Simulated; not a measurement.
# 3-layer 1T-ZnBr2 (AA) in a perpendicular field, part 2 of 4

What dipole does a perpendicular field induce in the 3-layer 1T-ZnBr2 (AA), and does the gap follow? A positive field points along +c.

Plane-wave DFT, LDA, built-in PAW (the session's first sound run).

So far, gap on the k-mesh (eV): step 2 (relaxing the slab) 3.28.

**3. Atoms held, field 0, start network**

A sawtooth potential applies the field, turning back in the middle of the vacuum. With the dipole correction the typed value is the field outside the slab. The induced dipole is small, so the SCF threshold is tight.

The cell differs from the one that the last finished run ended in (c 60.780 → 33.019 Å).

The input, input.yaml:

```yaml
crystal:
  lattice:
    - [3.6629192781, 0.0, 0.0]
    - [-1.8314596391, 3.1721811469, 0.0]
    - [0.0, 0.0, 33.0193598603]
  atoms:
    - { symbol: Br, position: [0.6666666667, 0.3333333333, 0.2725673677] }
    - { symbol: Zn, position: [0.0, 0.0, 0.3166566826] }
    - { symbol: Br, position: [0.3333333333, 0.6666666667, 0.3608213869] }
    - { symbol: Br, position: [0.6666666667, 0.3333333333, 0.455853005] }
    - { symbol: Zn, position: [0.0, 0.0, 0.5] }
    - { symbol: Br, position: [0.3333333333, 0.6666666667, 0.544146995] }
    - { symbol: Br, position: [0.6666666667, 0.3333333333, 0.6391786131] }
    - { symbol: Zn, position: [0.0, 0.0, 0.6833433174] }
    - { symbol: Br, position: [0.3333333333, 0.6666666667, 0.7274326323] }
kpoints:
  mp_grid: { grid: [18, 18, 1] }
  band_path:
    path: [[0, 0, 0], [0.5, 0, 0], [0.33333333, 0.33333333, 0], [0, 0, 0]]
    npoints: 16
hamiltonian:
  xc: lda
scf:
  occupations: { method: fermi_dirac, width: 0.02585 }
  convergence: { dr2_threshold: 1.0e-10 }
efield:
  axis: 3
  dipole_correction: true
  ramp_position: 0.97
  ramp_width: 0.06
  amplitude: 0
output:
  dos: { projected: true, e_range: [-6, 5] }
  bader: true
  write_potential: true
  write_density: true
  volumetric_format: npy
  elf: true
```

On the command line:

```
$ dft run input.yaml --threads 4 --pin off --max-ram 12288MiB --backend cpu --events-out ev --progress --plain --runs-dir out
```

Numbers of over 12 decimals in the logs are rounded to 6 here.

Output:

```text
[...]
Crystal: 9 atoms, lattice volume = 383.667 Å³
Basis set: ecut = 420 eV, 7455 PW (Γ)
Bands: 48, of which v1, the nominal top of the filled ones, is band 39 counted from 1 (38 counted from 0)
Symmetry: 6 space group operations
k-points: 37 of 324 (time reversal used)
[...]
SCF iter   1: F=—  HF=-25908.968174 eV  |F-HF|=—  |Δ(HF+E_count)|=         —  Δρ=4.44e-3  dr2=3.96e-2  ethr=1.77e-3  p=0.000 e·Å  D=5.48e-14 V/Å  ΔV_dip=-0.00 eV  dr2_dipole=2.27e-10  V_vac-E_F(+/−)=5.45/5.45 eV  ⟨swp⟩=14.5  Hψ=11064  notcnv=0  defer=7
efield: sawtooth ramp at fractional position 0.9700 (set: `efield.ramp_position`, or a place that a band, a saddle search or an elastic batch's reference lends), width 0.0600; the density the first Hamiltonian is built on has a dipole p = 0.000 e·Å; the dipole correction subtracts the counter field D = 5.48e-14 V/Å, which shifts the + side's vacuum level by -0.00 eV against the − side's; the planar-averaged density in the ramp window peaks in size at 4.8e-6 e/Å³
[...]
SCF iter   2: F=—  HF=-25908.965593 eV  |F-HF|=—  |Δ(HF+E_count)|=   2.58e-3  Δρ=1.82e-3  dr2=1.23e-2  ethr=5.08e-5  p=0.000 e·Å  D=7.83e-8 V/Å  ΔV_dip=-0.00 eV  dr2_dipole=8.27e-10  V_vac-E_F(+/−)=5.40/5.40 eV  ⟨swp⟩=2.7  Hψ=3625  notcnv=0  defer=111
[...]
SCF iter  11: F=-25908.962488 eV  HF=-25908.962488 eV  |F-HF|=1.82e-11  |Δ(HF+E_count)|=  7.28e-12  Δρ=1.39e-7  dr2=8.36e-11  ethr=1.00e-12  p=0.000 e·Å  D=2.76e-8 V/Å  ΔV_dip=-0.00 eV  dr2_dipole=5.74e-14  V_vac-E_F(+/−)=5.35/5.35 eV  ⟨swp⟩=14.8  Hψ=6557  notcnv=0
SCF 1 converged in 11 iterations: F = -25908.962488 eV  dr2 = 8.36e-11
[...]
NSCF: frozen V_eff on 49 k-points
efield: sawtooth ramp at fractional position 0.9700 (kept from the solve that this one continues, or follows in the run), width 0.0600; the density the first Hamiltonian is built on has a dipole p = 0.000 e·Å; the dipole correction subtracts the counter field D = 2.76e-8 V/Å, which shifts the + side's vacuum level by -0.00 eV against the − side's; the planar-averaged density in the ramp window peaks in size at 1.8e-6 e/Å³
[...]
SCF converged after 11 iterations
Free energy (F): -25908.962488 eV
[...]
Internal energy: -25908.962488 eV  (E = F + TS)
E sigma→0 (E₀):  -25908.962488 eV
Fermi energy:    0.852282 eV
Dipole field:    D = -0.000000 V/Å  (p = -0.000000 e·Å, saw-weighted, corrected)
Work function:   Φ+ = 5.3460 eV   Φ− = 5.3460 eV
Levels:          The Fermi level and band energies are counted from a zero that moves with the ramp; work functions are not
[...]
--- Band table (eV; the first three rows and the last of 37) ---
  k-point 0: bands = [... 35 lower, -0.8697, -0.8697, -0.8312, -0.8312, 2.4825, 2.9257, 3.4608, 4.5115, ... 5 higher]
  k-point 1: bands = [... 35 lower, -0.9434, -0.9100, -0.8584, -0.8166, 2.6663, 3.0658, 3.5530, 4.6911, ... 5 higher]
  k-point 2: bands = [... 35 lower, -1.1286, -0.9122, -0.8517, -0.8014, 3.0942, 3.3826, 3.7323, 5.1037, ... 5 higher]
  k-point 36: bands = [... 35 lower, -1.5817, -1.5817, -1.2912, -1.2912, 3.1312, 3.4575, 3.7831, 6.2350, ... 5 higher]
--- Bader charges: 9 sites ---
  site symbol  charge [e]  shift [e]
     0     Br     -0.4619     0.0009
     1     Zn      0.9227     0.0019
     2     Br     -0.4609     0.0009
     3     Br     -0.4605     0.0009
     4     Zn      0.9212     0.0019
     5     Br     -0.4605     0.0009
     6     Br     -0.4609     0.0009
     7     Zn      0.9227     0.0019
     8     Br     -0.4619     0.0009
  estimated error of the sums over rays = 4.1e-4 e
```

The job ended after 54 s (4 threads of Intel Xeon Platinum 8259CL at 2.50GHz (Skylake/Cascade Lake), shared host; peak memory 1.3 GiB; 3.6 min of CPU time).

Numbers from this step:

| Property | Result |
| --- | --- |
| gap on the k-mesh | 3.276 eV |
| dipole along the normal | -4.35e-7 e·Å |
| gap along the path | 3.275 eV |
| smallest direct gap along the path | 3.314 eV |
| ionisation energy, upper face | 6.999 eV |
| electron affinity, upper face | 3.724 eV |
| gap, the smaller of path and mesh | 3.275 eV |

Running mean over a fixed 2.8 Å (it still follows the layers) of the planar mean; the ramp of the sawtooth is left out. Electron's electrostatic potential energy less the Fermi level against z:

| z (Å) | electron's electrostatic potential energy less the Fermi level (eV) |
| --- | --- |
| 3.5 | 5.35 |
| 4.0 | 5.35 |
| 4.5 | 5.35 |
| 5.0 | 5.34 |
| 5.5 | 5.34 |
| 6.0 | 5.31 |
| 6.5 | 5.18 |
| 7.0 | 4.52 |
| 7.5 | 2.37 |
| 8.0 | -0.328 |
| 8.5 | -2.23 |
| 9.0 | -4.10 |
| 9.5 | -5.86 |
| 10.0 | -6.41 |
| 10.5 | -6.37 |
| 11.0 | -6.41 |
| 11.5 | -5.61 |
| 12.0 | -3.76 |
| 12.5 | -2.05 |
| 13.0 | -0.562 |
| 13.5 | 0.185 |
| 14.0 | -0.659 |
| 14.5 | -2.15 |
| 15.0 | -3.90 |
| 15.5 | -5.71 |
| 16.0 | -6.41 |
| 16.5 | -6.36 |
| 17.0 | -6.41 |
| 17.5 | -5.77 |
| 18.0 | -3.97 |
| 18.5 | -2.20 |
| 19.0 | -0.717 |
| 19.5 | 0.175 |
| 20.0 | -0.506 |
| 20.5 | -1.99 |
| 21.0 | -3.69 |
| 21.5 | -5.55 |
| 22.0 | -6.40 |
| 22.5 | -6.37 |
| 23.0 | -6.41 |
| 23.5 | -5.92 |
| 24.0 | -4.18 |
| 24.5 | -2.29 |
| 25.0 | -0.420 |
| 25.5 | 2.26 |
| 26.0 | 4.48 |
| 26.5 | 5.17 |
| 27.0 | 5.31 |
| 27.5 | 5.34 |
| 28.0 | 5.34 |
| 28.5 | 5.35 |
| 29.0 | 5.35 |
| 29.5 | 5.35 |

The density of states has structure finer than the step of the table below, so its rows give means over 0.2 eV, whole bins alone (the curve runs from -6 to 3.62 eV). Peaks (eV: height): -5.83: 15.5, -5.64: 7.98, -3.33: 13.5, -2.31: 24.5, -2.06: 35.6, 2.30: 9.54, 2.60: 9.35.

The density of states by energy, zero at the Fermi level of the run, which the smearing sets inside the gap; means over each step:

| energy (eV) | density of states (states/eV a cell) |
| --- | --- |
| -5.8 | 6.34 |
| -5.6 | 3.92 |
| -5.4 | 4.24 |
| -5.2 | 4.52 |
| -5.0 | 5.35 |
| -4.8 | 4.34 |
| -4.6 | 3.74 |
| -4.4 | 4.59 |
| -4.2 | 5.52 |
| -4.0 | 7.44 |
| -3.8 | 8.32 |
| -3.6 | 8.80 |
| -3.4 | 9.81 |
| -3.2 | 5.99 |
| -3.0 | 5.77 |
| -2.8 | 6.73 |
| -2.6 | 9.09 |
| -2.4 | 13.1 |
| -2.2 | 14.3 |
| -2.0 | 17.7 |
| -1.8 | 9.04 |
| -1.6 | 0.770 |
| -1.4 | 0 |
| -1.2 | 0 |
| -1.0 | 0 |
| -0.8 | 0 |
| -0.6 | 0 |
| -0.4 | 0 |
| -0.2 | 0 |
| 0.0 | 0 |
| 0.2 | 0 |
| 0.4 | 0 |
| 0.6 | 0 |
| 0.8 | 0 |
| 1.0 | 0 |
| 1.2 | 0 |
| 1.4 | 0 |
| 1.6 | 0.283 |
| 1.8 | 1.91 |
| 2.0 | 2.92 |
| 2.2 | 4.13 |
| 2.4 | 5.46 |
| 2.6 | 6.59 |
| 2.8 | 6.23 |
| 3.0 | 2.63 |
| 3.2 | 0 |

Projected DOS per atom over height of the atomic layer and energy from the Fermi level. Layers: Br Zn Br Br Zn Br Br Zn Br from below.

Values in states/eV, 22 rows by 9 columns, each cell a mean:
```
0.00 0.00 0.00 0.00 0.00 0.00 0.00 0.00 0.00
0.22 0.57 0.22 0.24 0.63 0.24 0.22 0.57 0.22
0.37 1.05 0.37 0.33 0.94 0.33 0.37 1.05 0.37
0.19 0.60 0.19 0.20 0.64 0.20 0.19 0.60 0.19
0.05 0.16 0.04 0.05 0.16 0.05 0.04 0.16 0.05
0.00 0.00 0.00 0.00 0.00 0.00 0.00 0.00 0.00
0.00 0.00 0.00 0.00 0.00 0.00 0.00 0.00 0.00
0.00 0.00 0.00 0.00 0.00 0.00 0.00 0.00 0.00
0.00 0.00 0.00 0.00 0.00 0.00 0.00 0.00 0.00
0.00 0.00 0.00 0.00 0.00 0.00 0.00 0.00 0.00
0.00 0.00 0.00 0.00 0.00 0.00 0.00 0.00 0.00
0.01 0.00 0.01 0.01 0.00 0.01 0.01 0.00 0.01
1.48 0.16 1.66 1.86 0.19 1.86 1.66 0.16 1.48
2.32 0.25 2.51 2.07 0.21 2.07 2.51 0.25 2.32
1.42 0.10 1.06 1.18 0.11 1.18 1.06 0.10 1.42
1.10 0.06 0.92 1.09 0.06 1.09 0.92 0.06 1.10
1.51 0.08 1.46 1.32 0.08 1.32 1.46 0.08 1.51
1.03 0.08 1.08 1.18 0.09 1.18 1.08 0.08 1.03
0.62 0.08 0.67 0.67 0.08 0.67 0.67 0.08 0.62
0.70 0.09 0.75 0.72 0.09 0.72 0.75 0.09 0.70
0.61 0.11 0.61 0.64 0.14 0.64 0.61 0.11 0.61
0.68 0.63 0.72 0.70 0.59 0.70 0.72 0.63 0.68
```
Columns: height of the atomic layer (Å) from 9 to 24.0 (not evenly spaced); rows upwards: energy from the Fermi level (eV) from -5.96 to 3.58.

The electronic bands at the labelled points (eV, zero at the Fermi level of the run, which the smearing sets inside the gap):

| point | band 36 | band 37 | band 38 | band 39 | band 40 | band 41 | band 42 | band 43 |
| --- | --- | --- | --- | --- | --- | --- | --- | --- |
| Γ | -1.72 | -1.72 | -1.68 | -1.68 | 1.63 | 2.07 | 2.61 | 3.66 |
| halfway | -1.99 | -1.88 | -1.79 | -1.71 | 2.50 | 2.70 | 2.90 | 4.33 |
| M | -2.23 | -2.06 | -1.95 | -1.85 | 1.62 | 1.68 | 1.82 | 4.33 |
| halfway | -2.37 | -2.34 | -2.15 | -2.06 | 2.23 | 2.30 | 2.36 | 5.02 |
| K | -2.43 | -2.43 | -2.14 | -2.14 | 2.28 | 2.61 | 2.93 | 5.38 |
| halfway | -2.37 | -2.24 | -1.99 | -1.87 | 2.86 | 2.92 | 2.95 | 5.19 |
| Γ | -1.72 | -1.72 | -1.68 | -1.68 | 1.63 | 2.07 | 2.61 | 3.66 |

Valence density in the ca plane at fractional y = 0.000, with atoms of Zn within 0.2 Å of it. It is the smooth field of the valence electrons, not physical close to the nuclei.

Ten steps, logarithmic in the rise over the least value, from '0' (0 e/Å³) to '9' (35 e/Å³), each cell a mean:
```
00000000000000000000012686200000000000148841
00000000000000000000001342100000000000123321
00000000000000000000111111111000000001111111
00000000000000000001111000111100000111100001
00000000000000000001111000111100000111100001
00000000000000000001111000111100000111100001
00000000000000000001111000111100000011110011
00000000000000000000001121100000000000112211
00000000000000000000002464200000000000136631
00000000000000000000013797310000000000159951
```
Columns run along c (16.0 Å, from fractional 0.05 to 0.54 of the cell), rows up along a (3.7 Å). Atoms in or near the plane, at fractional coordinates: Zn at (0.32, 0.00), Zn at (0.50, 0.00).

ELF in the ca plane at fractional y = 0.000, with atoms of Zn within 0.2 Å of it. It is the smooth field of the valence electrons, not physical close to the nuclei.

Ten even steps from '0' (0.00) to '9' (0.80), each cell a mean:
```
00000000000000000000111000111000000001110011
00000000000000000012221111122210000122211112
00000000000000001356653111356641003566421124
00000000000000013689985212689973015899741147
00000000000000024799997313799983016999851148
00000000000000014789996212699983016999841148
00000000000000012468874212478762014788631135
00000000000000000134432111234420001344221122
00000000000000000001111000111100000011110011
00000000000000000000111000111000000001100001
```
Columns run along c (16.0 Å, from fractional 0.05 to 0.54 of the cell), rows up along a (3.7 Å). Atoms in or near the plane, at fractional coordinates: Zn at (0.32, 0.00), Zn at (0.50, 0.00).

Electrostatic potential energy in the ca plane at fractional y = 0.000, with atoms of Zn within 0.2 Å of it. With pseudopotentials it is smooth inside the atoms' cores, unlike the true potential.

Ten even steps from '0' (-34 eV) to '9' (6 eV), each cell a mean:
```
99999999999999999999983000389999999998610016
99999999999999999999986213689999999999841147
99999999999999999999988767889999999998887788
99999999999999999998888888888899999988888888
99999999999999999998888999888899999888899998
99999999999999999998888999888899999888899998
99999999999999999999888888888999999988888888
99999999999999999999987545789999999999864468
99999999999999999999984000589999999998720027
99999999999999999999972000379999999998500005
```
Columns run along c (16.0 Å, from fractional 0.05 to 0.54 of the cell; values clipped at the 3rd and 97th percentile), rows up along a (3.7 Å). Atoms in or near the plane, at fractional coordinates: Zn at (0.32, 0.00), Zn at (0.50, 0.00).

The gap is 3.28 eV, with the valence edge 7.00 eV and the conduction edge 3.72 eV under the upper vacuum level.

**4. Single point, field 0.05 V/Å**

Edit input.yaml of step 3 so:

```diff
@@ -30,6 +30,4 @@
   ramp_width: 0.06
-  amplitude: 0
+  amplitude: 0.05
 output:
-  dos: { projected: true, e_range: [-6, 5] }
-  bader: true
   write_potential: true
@@ -37,2 +35 @@
   volumetric_format: npy
-  elf: true
```

Output:

```text
[...]
Crystal: 9 atoms, lattice volume = 383.667 Å³
Basis set: ecut = 420 eV, 7455 PW (Γ)
Bands: 48, of which v1, the nominal top of the filled ones, is band 39 counted from 1 (38 counted from 0)
Symmetry: 6 space group operations
k-points: 37 of 324 (time reversal used)
[...]
k-point 0: bands = [... 35 lower, -0.8732, -0.8732, -0.7872, -0.7872, 2.4749, 2.9280, 3.4653, 4.4470, ... 5 higher]
  k-point 1: bands = [... 35 lower, -0.9479, -0.9016, -0.8621, -0.7741, 2.6580, 3.0684, 3.5580, 4.6247, ... 5 higher]
  k-point 2: bands = [... 35 lower, -1.1175, -0.9467, -0.8554, -0.7627, 3.0828, 3.3863, 3.7393, 5.0372, ... 5 higher]
  k-point 36: bands = [... 35 lower, -1.5865, -1.5785, -1.2885, -1.2757, 3.1234, 3.4565, 3.7917, 6.2192, ... 5 higher]
[key lines of the parts left out:]
SCF converged after 12 iterations
Free energy (F): -25908.963593 eV
Fermi energy:    0.856601 eV
Dipole field:    D = 0.020855 V/Å  (p = 0.044219 e·Å, saw-weighted, corrected)
```

Wall time 31 s (4 threads); peak memory 1.2 GiB; 2 min of CPU time.

The dipole is 0.0442 e·Å, and the gap 3.204 eV.

**5. Single point, field -0.05 V/Å**

Edit input.yaml of step 4 so:

```diff
@@ -30,3 +30,3 @@
   ramp_width: 0.06
-  amplitude: 0.05
+  amplitude: -0.05
 output:
```

Output:

```text
[...]
Crystal: 9 atoms, lattice volume = 383.667 Å³
Basis set: ecut = 420 eV, 7455 PW (Γ)
Bands: 48, of which v1, the nominal top of the filled ones, is band 39 counted from 1 (38 counted from 0)
Symmetry: 6 space group operations
k-points: 37 of 324 (time reversal used)
[...]
k-point 0: bands = [... 35 lower, -0.8732, -0.8732, -0.7872, -0.7872, 2.4749, 2.9280, 3.4653, 4.4470, ... 5 higher]
  k-point 1: bands = [... 35 lower, -0.9479, -0.9016, -0.8621, -0.7741, 2.6580, 3.0684, 3.5580, 4.6247, ... 5 higher]
  k-point 2: bands = [... 35 lower, -1.1175, -0.9467, -0.8554, -0.7627, 3.0828, 3.3863, 3.7393, 5.0372, ... 5 higher]
  k-point 36: bands = [... 35 lower, -1.5865, -1.5785, -1.2885, -1.2757, 3.1234, 3.4565, 3.7917, 6.2192, ... 5 higher]
[key lines of the parts left out:]
SCF converged after 12 iterations
Free energy (F): -25908.963593 eV
Fermi energy:    0.856601 eV
Dipole field:    D = -0.020855 V/Å  (p = -0.044218 e·Å, saw-weighted, corrected)
```

It took 31 s on 4 threads; peak memory 1.1 GiB.

The dipole is -0.0442 e·Å, and the gap 3.204 eV.

**6. Atoms held, field 0.1 V/Å**

Edit input.yaml of step 5 so:

```diff
@@ -28,5 +28,5 @@
   dipole_correction: true
-  ramp_position: 0.97
-  ramp_width: 0.06
-  amplitude: -0.05
+  ramp_position: 0.9667
+  ramp_width: 0.0666
+  amplitude: 0.1
 output:
```

Output:

```text
[...]
Crystal: 9 atoms, lattice volume = 383.667 Å³
Basis set: ecut = 420 eV, 7455 PW (Γ)
Bands: 48, of which v1, the nominal top of the filled ones, is band 39 counted from 1 (38 counted from 0)
Symmetry: 6 space group operations
k-points: 37 of 324 (time reversal used)
[...]
k-point 0: bands = [... 35 lower, -0.8723, -0.8723, -0.7184, -0.7184, 2.4533, 2.9342, 3.4784, 4.3743, ... 5 higher]
  k-point 1: bands = [... 35 lower, -0.9886, -0.8620, -0.8337, -0.7060, 2.6341, 3.0755, 3.5726, 4.5513, ... 5 higher]
  k-point 2: bands = [... 35 lower, -1.0858, -1.0104, -0.8563, -0.6966, 3.0515, 3.3953, 3.7597, 4.9612, ... 5 higher]
  k-point 36: bands = [... 35 lower, -1.5928, -1.5764, -1.2688, -1.2438, 3.1006, 3.4542, 3.8158, 6.1931, ... 5 higher]
[key lines of the parts left out:]
SCF converged after 12 iterations
Free energy (F): -25908.966909 eV
Fermi energy:    0.860991 eV
Dipole field:    D = 0.041710 V/Å  (p = 0.088437 e·Å, saw-weighted, corrected)
```

Elapsed: 31 s, on 4 threads; peak memory 1.2 GiB.

The dipole is 0.0884 e·Å, and the gap 3.079 eV.

**7. Atoms held, field 0.2 V/Å**

Edit input.yaml of step 6 so:

```diff
@@ -30,3 +30,3 @@
   ramp_width: 0.0666
-  amplitude: 0.1
+  amplitude: 0.2
 output:
```

Output:

```text
[...]
Crystal: 9 atoms, lattice volume = 383.667 Å³
Basis set: ecut = 420 eV, 7455 PW (Γ)
Bands: 48, of which v1, the nominal top of the filled ones, is band 39 counted from 1 (38 counted from 0)
Symmetry: 6 space group operations
k-points: 37 of 324 (time reversal used)
[...]
k-point 0: bands = [... 35 lower, -0.8571, -0.8571, -0.5719, -0.5719, 2.3760, 2.9516, 3.5287, 4.2286, ... 5 higher]
  k-point 1: bands = [... 35 lower, -0.9829, -0.8557, -0.6887, -0.5606, 2.5508, 3.0942, 3.6282, 4.4034, ... 5 higher]
  k-point 2: bands = [... 35 lower, -1.1304, -0.9795, -0.8544, -0.5532, 2.9505, 3.4140, 3.8340, 4.7991, ... 5 higher]
  k-point 36: bands = [... 35 lower, -1.6060, -1.5724, -1.1927, -1.1460, 3.0205, 3.4484, 3.8984, 6.1148, ... 5 higher]
[key lines of the parts left out:]
SCF converged after 13 iterations
Free energy (F): -25908.980176 eV
Fermi energy:    0.865195 eV
Dipole field:    D = 0.083434 V/Å  (p = 0.176903 e·Å, saw-weighted, corrected)
```

Wall time 33 s (4 threads); peak memory 1.2 GiB.

The dipole is 0.177 e·Å, and the gap 2.799 eV.

**8. Single point, field 0.3 V/Å**

Edit input.yaml of step 7 so:

```diff
@@ -28,6 +28,8 @@
   dipole_correction: true
-  ramp_position: 0.9667
-  ramp_width: 0.0666
-  amplitude: 0.2
+  ramp_position: 0.9645
+  ramp_width: 0.071
+  amplitude: 0.3
 output:
+  dos: { projected: true, e_range: [-6, 5] }
+  bader: true
   write_potential: true
@@ -35 +37,2 @@
   volumetric_format: npy
+  elf: true
```

Output:

```text
[...]
Crystal: 9 atoms, lattice volume = 383.667 Å³
Basis set: ecut = 420 eV, 7455 PW (Γ)
Bands: 48, of which v1, the nominal top of the filled ones, is band 39 counted from 1 (38 counted from 0)
Symmetry: 6 space group operations
k-points: 37 of 324 (time reversal used)
[...]
--- Bader charges: 9 sites ---
  site symbol  charge [e]  shift [e]
     0     Br     -0.4743     0.0009
     1     Zn      0.9222     0.0019
     2     Br     -0.4526     0.0009
     3     Br     -0.4687     0.0009
     4     Zn      0.9210     0.0019
     5     Br     -0.4522     0.0009
     6     Br     -0.4689     0.0009
     7     Zn      0.9228     0.0019
     8     Br     -0.4494     0.0009
  estimated error of the sums over rays = 3.6e-4 e
[key lines of the parts left out:]
SCF converged after 13 iterations
Free energy (F): -25909.002292 eV
Fermi energy:    0.867251 eV
Dipole field:    D = 0.125183 V/Å  (p = 0.265422 e·Å, saw-weighted, corrected)
```

Elapsed: 57 s, on 4 threads; peak memory 1.3 GiB; 3.8 min of CPU time.

The dipole is 0.265 e·Å, and the gap 2.508 eV.

(Part 2 of 4 ends here.)

[Logs are printed without paths, hosts, clocks, repeated set-up lines and the standing remarks that a program may print on its own settings, such as how far it seeks lower states.]

[Hosts, paths, dates, database ids (printed as entryN), source tags and the programs' standing remarks are cut or masked in the printed files.]

[Maps of the electrostatic potential energy from the program leave out the sawtooth potential of an applied field or a dipole correction, so their vacuum need not be flat; planar profiles and work functions include it.]

[The density of states shown here was stored with 400 of the rows of the run's finer table, so its peaks can read low, often by over a quarter, or be missed, and its means over a window can be off by a tenth or more.]
